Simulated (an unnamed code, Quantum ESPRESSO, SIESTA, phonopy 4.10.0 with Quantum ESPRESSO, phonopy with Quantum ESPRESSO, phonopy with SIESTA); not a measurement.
# SiW (Pm-3m): zone-centre modes from displaced atoms

Is this structure of SiW (Pm-3m) stable at the zone centre, and do the programs agree?

Method: DFT PBEsol, plane waves, GBRV ultrasoft pseudopotentials (first level), in Quantum ESPRESSO 7.5.

The structure was built from a prototype and need not be the compound's stable phase.

### 1. The structure

The structure is cubic, space group Pm-3m (No. 221). Conventional cell: a = 3.081 Å, b = 3.081 Å, c = 3.081 Å, α = 90.00°, β = 90.00°, γ = 90.00°. Nearest to Si lie 8 W at 2.67 Å. Nearest to W lie 8 Si at 2.67 Å. Farther neighbours are not listed.

### 2. A probe with smearing

A cheap run with smearing and empty bands tells whether the crystal has a gap, which sets the smearing width and the k meshes later on.

This step: DFT PBEsol, scalar-relativistic, plane waves, PAW; PAW set soft_1 (unnamed code).

input.yaml reads:

```yaml
crystal:
  lattice:
    - [3.08147116, 0.0, 0.0]
    - [0.0, 3.08147116, 0.0]
    - [0.0, 0.0, 3.08147116]
  atoms:
    - { symbol: Si, position: [0.0, 0.0, 0.0] }
    - { symbol: W, position: [0.5, 0.5, 0.5] }
kpoints:
  mp_grid: { grid: [6, 6, 6] }
hamiltonian:
  xc: pbesol
  pseudopotentials: { kind: paw, paw: { folder: soft_1 }, xc_functional: pbe }
scf:
  occupations: { method: gaussian, width: 0.1 }
output:
  forces: true
  stress: true
  eigenvalues: true
```

Run with:

```console
$ dft run input.yaml --threads 4 --pin off --max-ram 9216MiB --backend cpu --events-out ev --progress --plain --runs-dir out
```

Numbers of over 12 decimals in the logs are rounded to 6 here.

The log of the run:

```text
Engine: dft, aarch64-unknown-linux-gnu
Pseudopotentials: kind: paw
Pseudopotential: Si, paw, valence charge 4, recommended cutoff 420 eV (normal), soft_1/Si.paw
Pseudopotential: W, paw, valence charge 14, recommended cutoff 420 eV (normal), soft_1/W.paw
Functional definition: PBEsol
  exchange = pbesol_x
  correlation = pbesol_c
Crystal: 2 atoms, lattice volume = 29.260 Å³
Basis set: ecut = 420 eV, 587 PW (Γ), exchange–correlation on 48×48×48 points (8 copies of the dense FFT grid, shifted against one another)
Bands: 13, of which v1, the nominal top of the filled ones, is band 9 counted from 1 (8 counted from 0)
Symmetry: 48 space group operations
Space group: Pm-3m (ITA 221), of the structure as read, at distance tolerance 3.1e-5 Å
k-points: 20 of 216
Non-local potential: Si, projectors of the file, l = 0: 2, l = 1: 2, l = 2: 1
Non-local potential: W, projectors of the file, l = 0: 3, l = 1: 2, l = 2: 2, l = 3: 1
[...]
E_ewald      = -1615.270511
  E_core_change = 0.253418  (= ΣΔE_core)
  E_smearing   = -0.023718  (= −TS)
  E_closure    = -0.000000  (closes the sum)
  Σ components = -10878.839153   (vs F -10878.839153, Δ=0.00e0)
--- Forces (eV/Å), atoms counted from 1 ---
  atom   1  Si    -0.00000000     0.00000000     0.00000000
  atom   2  W      0.00000000    -0.00000000     0.00000000
  max |Σ_I F_I| component: 1.03e-28 eV/Å
--- Stress (GPa, compression-positive) ---
       -9.516248      -0.000000       0.000000
        0.000000      -9.516248       0.000000
        0.000000       0.000000      -9.516248
  P = ⅓ Tr σ = -9.5162 GPa (-95.162 kbar)
--- Band table (eV; the first three rows and the last of 20) ---
  k-point 0: bands = [... 5 lower, 13.4449, 13.4449, 18.7349, 18.7349, 18.7349, 19.4355, 19.4355, 19.4355]
  k-point 1: bands = [... 5 lower, 13.1887, 13.6865, 17.1018, 17.1018, 18.5347, 18.8539, 21.3535, 21.3535]
  k-point 2: bands = [... 5 lower, 11.3967, 14.2561, 15.7736, 15.7736, 19.1078, 19.3268, 23.4662, 23.6893]
  k-point 19: bands = [... 5 lower, 11.1623, 11.1623, 13.3929, 20.0957, 20.0957, 20.0957, 21.0845, 21.0845]
[key lines of the parts left out:]
SCF converged after 6 iterations
Free energy (F): -10878.839153 eV
Fermi energy:    17.043783 eV
```

The job ended after 0.35 s (4 threads of Arm Neoverse V2, shared host; peak memory 0.27 GiB).

Worked out from the results:

```
pressure          : -9.516 GPa
volume per atom   : 14.63 Å³
gap on the k-mesh : 0 eV
```

No gap opens on this mesh, so smearing is kept; the start stands at -9.5 GPa.

### 3. The level's own cell, Quantum ESPRESSO PBEsol

A level has its own equilibrium cell, which is sought here; levels that aren't relaxed below take the first one's cell. Plane waves with GBRV ultrasoft potentials: the basis doesn't move with the atoms and converges with the cutoff.

This step: DFT PBEsol, plane waves, GBRV ultrasoft pseudopotentials (Quantum ESPRESSO 7.5).

relax.py reads:

```python
import os
import numpy as np
from ase.io import read, write
from ase.calculators.espresso import Espresso, EspressoProfile
from ase.constraints import FixSymmetry
from ase.optimize import BFGS
from ase.filters import FrechetCellFilter

def calculator(label):
    return Espresso(profile=EspressoProfile(command='mpirun -n 4 pw.x -nk 4', pseudo_dir=os.path.abspath('pseudo')), directory=label,
                    pseudopotentials={'Si': 'Si.upf', 'W': 'W.upf'}, kpts=(14, 14, 14),
                    input_data=dict(ecutwfc=54.0, ecutrho=324.0, occupations='smearing', smearing='fd', degauss=0.00735, conv_thr=1e-10,
                                    mixing_beta=0.7, electron_maxstep=200, tprnfor=True, tstress=True, disk_io='none'))

atoms = read('POSCAR')
atoms.set_constraint(FixSymmetry(atoms, symprec=1e-3))
atoms.calc = calculator('relax')
opt = BFGS(FrechetCellFilter(atoms), trajectory='relax.traj')
if not opt.run(fmax=0.002, steps=80):
    raise RuntimeError('relaxation not converged')
print('cell', atoms.cell.cellpar().round(4), 'volume per atom', round(atoms.get_volume() / len(atoms), 4))
```

POSCAR reads:

```
Si W 
 1.0000000000000000
     3.0814711600000000    0.0000000000000000    0.0000000000000000
     0.0000000000000000    3.0814711600000000    0.0000000000000000
     0.0000000000000000    0.0000000000000000    3.0814711600000000
 Si  W  
   1   1
Direct
  0.0000000000000000  0.0000000000000000  0.0000000000000000
  0.5000000000000000  0.5000000000000000  0.5000000000000000
```

Run with:

```console
$ python relax.py
```

The log of the run:

```text
[clock times left out]
Step          Energy          fmax
BFGS:    0    -2293.887626        0.979267
BFGS:    1    -2293.919855        0.566044
BFGS:    2    -2293.935014        0.032694
BFGS:    3    -2293.935081        0.001024
cell [ 3.0324  3.0324  3.0324 90.     90.     90.    ] volume per atom 13.9421
```

Relaxation path:

| step | energy less that of the first step (eV) | volume (Å³) |
| --- | --- | --- |
| 1 | 0.0000 | 29.26 |
| 2 | -0.0322 | 28.65 |
| 3 | -0.0474 | 27.84 |
| 4 | -0.0475 | 27.88 |

| conventional cell, symmetrised | before | after | change |
| --- | --- | --- | --- |
| a (Å) | 3.081 | 3.032 | -1.6 % |
| b (Å) | 3.081 | 3.032 | -1.6 % |
| c (Å) | 3.081 | 3.032 | -1.6 % |
| volume (Å³/atom) | 14.63 | 13.94 | -4.7 % |

Final coordinates:

```
Si W
1.0
     3.03240    0.00000    0.00000
     0.00000    3.03240    0.00000
     0.00000    0.00000    3.03240
Si W
1 1
Direct
  0.00000 0.00000 0.00000
  0.50000 0.50000 0.50000
```

Numbers from this step:

```yaml
volume_per_atom: 13.94 Å³
```

The cutoff is raised for this step, since the stress converges more slowly than the forces and a low one would shrink the cell.

### 4. Displaced cells, Quantum ESPRESSO PBEsol (own cell)

At the zone centre all cells move alike, so single atoms of the unit cell are moved, by 0.02 Å along the few directions that symmetry leaves unlike.

forces.py reads:

```python
import os
import numpy as np
from ase.io import read, write
from ase.calculators.espresso import Espresso, EspressoProfile
from glob import glob

def calculator(label):
    return Espresso(profile=EspressoProfile(command='mpirun -n 4 pw.x -nk 4', pseudo_dir=os.path.abspath('pseudo')), directory=label,
                    pseudopotentials={'Si': 'Si.upf', 'W': 'W.upf'}, kpts=(14, 14, 14),
                    input_data=dict(ecutwfc=40.0, ecutrho=240.0, occupations='smearing', smearing='fd', degauss=0.00735, conv_thr=1e-10,
                                    mixing_beta=0.7, electron_maxstep=200, tprnfor=True, tstress=False, disk_io='none'))

forces = []
for name in sorted(glob('POSCAR-*')):
    atoms = read(name, format='vasp')
    atoms.calc = calculator(name.replace('POSCAR', 'disp'))
    forces.append(atoms.get_forces())
    print(name, 'energy', round(atoms.get_potential_energy(), 6), 'eV  largest force', round(float(abs(forces[-1]).max()), 5), 'eV/A', flush=True)
np.save('forces.npy', np.array(forces))
```

POSCAR reads:

```
Si W 
 1.0000000000000000
     3.0323986999999994    0.0000000000000000    0.0000000000000000
     0.0000000000000000    3.0323986999999994    0.0000000000000000
     0.0000000000000000    0.0000000000000000    3.0323986999999994
 Si  W  
   1   1
Direct
  0.0000000000000000  0.0000000000000000  0.0000000000000000
  0.5000000000000000  0.5000000000000000  0.5000000000000000
```

displace.py reads:

```python
import phonopy
from phonopy.interface.calculator import read_crystal_structure, write_supercells_with_displacements

cell, info = read_crystal_structure('POSCAR', interface_mode='vasp')
ph = phonopy.Phonopy(cell, supercell_matrix=[1, 1, 1], primitive_matrix='P')
ph.generate_displacements(distance=0.02)
write_supercells_with_displacements('vasp', ph.supercell, ph.supercells_with_displacements)
ph.save('phonopy_disp.yaml')
print(len(ph.supercells_with_displacements), 'displaced supercells of', len(ph.supercell), 'atoms')
```

Run with:

```console
$ python displace.py
$ python forces.py
```

The log of the run:

```text
POSCAR-001 energy -2293.859602 eV  largest force 0.14369 eV/A
POSCAR-002 energy -2293.859601 eV  largest force 0.14371 eV/A
```

The largest force component is 0.14 eV/Å. The forces are taken at 40 Ry, well under the cutoff of the relaxation, so they carry a larger basis error.

### 5. Force constants by phonopy, Quantum ESPRESSO PBEsol (own cell)

Forces over shifts give the constants, symmetry fills in the rest, and the drift of the forces is removed so that the acoustic modes vanish at Γ.

phonons.py reads:

```python
import numpy as np
import phonopy

ph = phonopy.load('phonopy_disp.yaml', produce_fc=False, is_nac=False)
f = np.load('forces.npy')
ph.forces = f - f.mean(axis=1, keepdims=True)
ph.produce_force_constants()
ph.symmetrize_force_constants()
ph.run_qpoints([[0, 0, 0]])
print('THz', np.round(ph.qpoints.frequencies[0], 3))
ph.set_irreps([0, 0, 0], degeneracy_tolerance=0.05)
ph.show_irreps()
```

Run with:

```console
$ python phonons.py
```

The log of the run:

```text
THz [-0.   -0.   -0.    8.49  8.49  8.49]

-------------------------------
  Irreducible representations
-------------------------------
q-point: [0. 0. 0.]
Point group: m-3m
Point group at q-point: m-3m

Original rotation matrices:

     1         2         3         4         5         6
 --------  --------  --------  --------  --------  --------
  1  0  0  -1  0  0   0 -1  0   0  1  0  -1  0  0   1  0  0
  0  1  0   0 -1  0   1  0  0  -1  0  0   0 -1  0   0  1  0
  0  0  1   0  0 -1   0  0  1   0  0 -1   0  0  1   0  0 -1

     7         8         9        10        11        12
 --------  --------  --------  --------  --------  --------
  0  1  0   0 -1  0   1  0  0  -1  0  0   0 -1  0   0  1  0
 -1  0  0   1  0  0   0 -1  0   0  1  0  -1  0  0   1  0  0
  0  0  1   0  0 -1   0  0 -1   0  0  1   0  0 -1   0  0  1

    13        14        15        16        17        18
 --------  --------  --------  --------  --------  --------
 -1  0  0   1  0  0   0  1  0   0 -1  0   0  0  1   0  0 -1
  0  1  0   0 -1  0   1  0  0  -1  0  0   1  0  0  -1  0  0
  0  0 -1   0  0  1   0  0 -1   0  0  1   0  1  0   0 -1  0

    19        20        21        22        23        24
 --------  --------  --------  --------  --------  --------
  0  0  1   0  0 -1   0  0  1   0  0 -1   0  0  1   0  0 -1
  0 -1  0   0  1  0  -1  0  0   1  0  0   0  1  0   0 -1  0
  1  0  0  -1  0  0   0 -1  0   0  1  0  -1  0  0   1  0  0

    25        26        27        28        29        30
 --------  --------  --------  --------  --------  --------
  0  0 -1   0  0  1   0  0 -1   0  0  1   0  0 -1   0  0  1
  1  0  0  -1  0  0   0 -1  0   0  1  0  -1  0  0   1  0  0
  0 -1  0   0  1  0  -1  0  0   1  0  0   0  1  0   0 -1  0

    31        32        33        34        35        36
 --------  --------  --------  --------  --------  --------
  0  0 -1   0  0  1   0  1  0   0 -1  0   1  0  0  -1  0  0
[...]
37        38        39        40        41        42
 --------  --------  --------  --------  --------  --------
[...]
43        44        45        46        47        48
 --------  --------  --------  --------  --------  --------
[...]
Transformation matrix:

 1.000  0.000  0.000
 0.000  1.000  0.000
 0.000  0.000  1.000

Rotation matrices after transformation matrix:

     E         i        C4        S4       C4^2       sgh
 --------  --------  --------  --------  --------  --------
[...]
C4        S4       C4^2       sgh       C2        sgd
 --------  --------  --------  --------  --------  --------
[...]
C4^2       sgh       C2        sgd       C3        S6
 --------  --------  --------  --------  --------  --------
[...]
C2        sgd       C3        S6        C4        S4
 --------  --------  --------  --------  --------  --------
[...]
C3        S6        C2        sgd       C3        S6
 --------  --------  --------  --------  --------  --------
[...]
C4        S4        C3        S6        C4        S4
 --------  --------  --------  --------  --------  --------
[...]
0  1  0   0 -1  0   0  0  1   0  0 -1   0  0  1   0  0 -1
  1  0  0  -1  0  0   1  0  0  -1  0  0   0 -1  0   0  1  0

    C3        S6        C2        sgd       C3        S6
 --------  --------  --------  --------  --------  --------
  0 -1  0   0  1  0  -1  0  0   1  0  0   0 -1  0   0  1  0
  0  0  1   0  0 -1   0  0  1   0  0 -1   0  0 -1   0  0  1
 -1  0  0   1  0  0   0  1  0   0 -1  0   1  0  0  -1  0  0

    C2        sgd       C3        S6        C4        S4
 --------  --------  --------  --------  --------  --------
 -1  0  0   1  0  0   0  1  0   0 -1  0   1  0  0  -1  0  0
  0  0 -1   0  0  1   0  0 -1   0  0  1   0  0 -1   0  0  1
  0 -1  0   0  1  0  -1  0  0   1  0  0   0  1  0   0 -1  0

Character table:

  1 (  -0.000): T1u
    ( 3,   0.0) ( 3, 180.0) ( 1,   0.0) ( 1, 180.0) ( 1, 180.0) ( 1,   0.0)
    ( 1,   0.0) ( 1, 180.0) ( 1, 180.0) ( 1,   0.0) ( 1, 180.0) ( 1,   0.0)
    ( 1, 180.0) ( 1,   0.0) ( 1, 180.0) ( 1,   0.0) ( 0,   0.0) ( 0,   0.0)
    ( 1, 180.0) ( 1,   0.0) ( 0,   0.0) ( 0,   0.0) ( 1,   0.0) ( 1, 180.0)
    ( 0,   0.0) ( 0,   0.0) ( 1, 180.0) ( 1,   0.0) ( 0,   0.0) ( 0,   0.0)
    ( 1,   0.0) ( 1, 180.0) ( 0,   0.0) ( 0,   0.0) ( 1,   0.0) ( 1, 180.0)
    ( 0,   0.0) ( 0,   0.0) ( 1, 180.0) ( 1,   0.0) ( 0,   0.0) ( 0,   0.0)
    ( 1, 180.0) ( 1,   0.0) ( 0,   0.0) ( 0,   0.0) ( 1,   0.0) ( 1, 180.0)

  4 (   8.490): T1u
    ( 3,   0.0) ( 3, 180.0) ( 1,   0.0) ( 1, 180.0) ( 1, 180.0) ( 1,   0.0)
    ( 1,   0.0) ( 1, 180.0) ( 1, 180.0) ( 1,   0.0) ( 1, 180.0) ( 1,   0.0)
    ( 1, 180.0) ( 1,   0.0) ( 1, 180.0) ( 1,   0.0) ( 0,   0.0) ( 0,   0.0)
    ( 1, 180.0) ( 1,   0.0) ( 0,   0.0) ( 0,   0.0) ( 1,   0.0) ( 1, 180.0)
    ( 0,   0.0) ( 0,   0.0) ( 1, 180.0) ( 1,   0.0) ( 0,   0.0) ( 0,   0.0)
    ( 1,   0.0) ( 1, 180.0) ( 0,   0.0) ( 0,   0.0) ( 1,   0.0) ( 1, 180.0)
    ( 0,   0.0) ( 0,   0.0) ( 1, 180.0) ( 1,   0.0) ( 0,   0.0) ( 0,   0.0)
    ( 1, 180.0) ( 1,   0.0) ( 0,   0.0) ( 0,   0.0) ( 1,   0.0) ( 1, 180.0)
```

Worked out from the results:

| Quantity | Value |
| --- | --- |
| highest optical zone-centre mode (no LO-TO term) | 283.2 cm⁻¹ |
| lowest optical zone-centre mode | 283.2 cm⁻¹ |

No LO-TO term; unit eigenvectors of the mass-weighted matrix. Modes at Γ, with each element's share of the kinetic energy:

| mode | frequency (cm⁻¹) | symmetry | Si % | W % |
| --- | --- | --- | --- | --- |
| 1 | 0.0 | T1u | 13 | 87 |
| 2 | 0.0 | T1u | 13 | 87 |
| 3 | 0.0 | T1u | 13 | 87 |
| 4 | 283.2 | T1u | 87 | 13 |
| 5 | 283.2 | T1u | 87 | 13 |
| 6 | 283.2 | T1u | 87 | 13 |

Displacements in mode 4 (283.2 cm⁻¹), the largest set to 1:
```
Si1  0.00  0.00  1.00
W2   0.00  0.00 -0.15
```

The lowest optical mode at Γ lies at 283 cm⁻¹.

### 6. Displaced cells, SIESTA PBEsol DZP

Strictly confined atomic orbitals (DZP) keep the basis small; forces then carry an error of the basis and a ripple from the real-space grid.

This step: DFT PBEsol, numerical atomic orbitals (DZP), PseudoDojo norm-conserving pseudopotentials converted to PSML (SIESTA 5.4.2).

forces.py reads:

```python
import os
import numpy as np
from ase.io import read, write
from ase.units import Rydberg
from ase.calculators.siesta import Siesta
from ase.calculators.siesta.parameters import Species
from glob import glob

def calculator(label):
    return Siesta(label='siesta', directory=label, command='mpirun -n 4 siesta < PREFIX.fdf > PREFIX.out', xc='PBEsol', basis_set='DZP',
                  energy_shift=0.01 * Rydberg, mesh_cutoff=800 * Rydberg, spin='non-polarized', pseudo_path=os.path.abspath('pseudo'), symlink_pseudos=True,
                  species=[Species(symbol=e, basis_set='DZP', pseudopotential=e + '.psml') for e in ['Si', 'W']],
                  fdf_arguments={'kgrid.MonkhorstPack': ['14 0 0 0.0', '0 14 0 0.0', '0 0 14 0.0'], 'SCF.DM.Tolerance': 1e-6, 'MaxSCFIterations': 200, 'SCF.MustConverge': True,
                                 'ElectronicTemperature': '0.1 eV', 'SCF.Mixer.Weight': 0.2, 'SCF.Mixer.History': 8, 'Diag.ParallelOverK': True,
                                 'Grid.CellSampling': ['0.5 0.5 0.0', '0.5 0.0 0.5', '0.0 0.5 0.5']})

forces = []
for name in sorted(glob('POSCAR-*')):
    atoms = read(name, format='vasp')
    atoms.calc = calculator(name.replace('POSCAR', 'disp'))
    forces.append(atoms.get_forces())
    print(name, 'energy', round(atoms.get_potential_energy(), 6), 'eV  largest force', round(float(abs(forces[-1]).max()), 5), 'eV/A', flush=True)
np.save('forces.npy', np.array(forces))
```

POSCAR is that of step 4.

displace.py is that of step 4.

Run with:

```console
$ python displace.py
$ python forces.py
```

The log of the run:

```text
POSCAR-001 energy -2177.510952 eV  largest force 0.14506 eV/A
POSCAR-002 energy -2177.510954 eV  largest force 0.1451 eV/A
```

Worked out from the results:

```yaml
net_force_left_over_by_displaced_cell: 1.40e-4, 6.00e-5 eV/Å
```

The largest force component is 0.15 eV/Å.

[end of part 1 of 2]

[Host names and launcher messages were left out of these logs when they were recorded.]

[Logs are printed without paths, hosts, clocks, repeated set-up lines and the standing remarks that a program may print on its own settings, such as how far it seeks lower states.]

[Hosts, paths, dates, database ids (printed as entryN), source tags and the programs' standing remarks are cut or masked in the printed files.]
